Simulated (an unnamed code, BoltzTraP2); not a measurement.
## TlCuI2 (invented, started as CuAu-ordered zincblende): gap and masses at several levels of theory: cost of one run

unnamed code; DFT PBE, spin-orbit coupling, plane waves, PAW. The cell holds 4 atoms.

input.yaml reads:

```yaml
crystal:
  lattice:
    - [4.5422244823, 0.0, 0.0]
    - [0.0, 4.5422244823, 0.0]
    - [0.0, 0.0, 7.8628202676]
  atoms:
    - { symbol: Cu, position: [0.0, 0.0, 0.0] }
    - { symbol: Tl, position: [0.5, 0.5, 0.5] }
    - { symbol: I, position: [0.0, 0.5, 0.1769777429] }
    - { symbol: I, position: [0.5, 0.0, 0.8230222571] }
kpoints:
  mp_grid: { grid: [6, 6, 4] }
hamiltonian:
  xc: pbe
  pseudopotentials: { kind: paw_fr }
scf:
  occupations: { method: gaussian, width: 0.01 }
output:
  forces: true
  stress: true
  eigenvalues: true
  populations: true
  write_density: true
  write_potential: true
  elf: true
  volumetric_format: npy
magnetization:
  noncollinear: true
  spin_orbit: true
```

Command:

```console
> dft run input.yaml --threads 2 --pin off --max-ram 5120MiB --backend cpu --events-out ev --progress --plain --runs-dir out
```

The cutoff in use is 420 eV. For reference, a run of the same kind (4 atoms, 30 k-points, 40 bands and 3,179 plane waves; 8 SCF cycles) took 9 s and 0.46 GiB on the same hardware.

**Question.** How long does this run take on 2 threads of Arm Neoverse V2, shared host, and how much memory does it need?

A cutoff of 420 eV is a sphere of radius 10.5 Å⁻¹, so a cell of 162 Å³ holds about V·G³/6π² = 3,170 plane waves. Symmetry cuts the 6×6×4 mesh from 144 to 30 points. The run has 30 k-points, 80 bands, 3,179 plane waves and two-component spinors. Taking the work of a cycle as k-points × spins × bands × plane waves, that is 4 times the reference, or 36 s at the reference's 8 cycles. The run needed 11 SCF cycles, which makes it about 49 s. One copy of the wavefunctions takes 0.23 GiB at 16 bytes a coefficient, against 0.057 GiB in the reference; grids, projectors and work arrays come on top. Measured: about 71 s, with a peak of 1.2 GiB. The run took longer than the estimate, which leaves out the steps that grow as the square of the band count.

[Launcher and loader lines and one remark on files are left out of these logs.]

[Logs are printed without paths, hosts, clocks, repeated set-up lines and the standing remarks that a program may print on its own settings, such as how far it seeks lower states.]

[Hosts, paths, dates, database ids (printed as entryN), source tags and the programs' standing remarks are cut or masked in the printed files.]
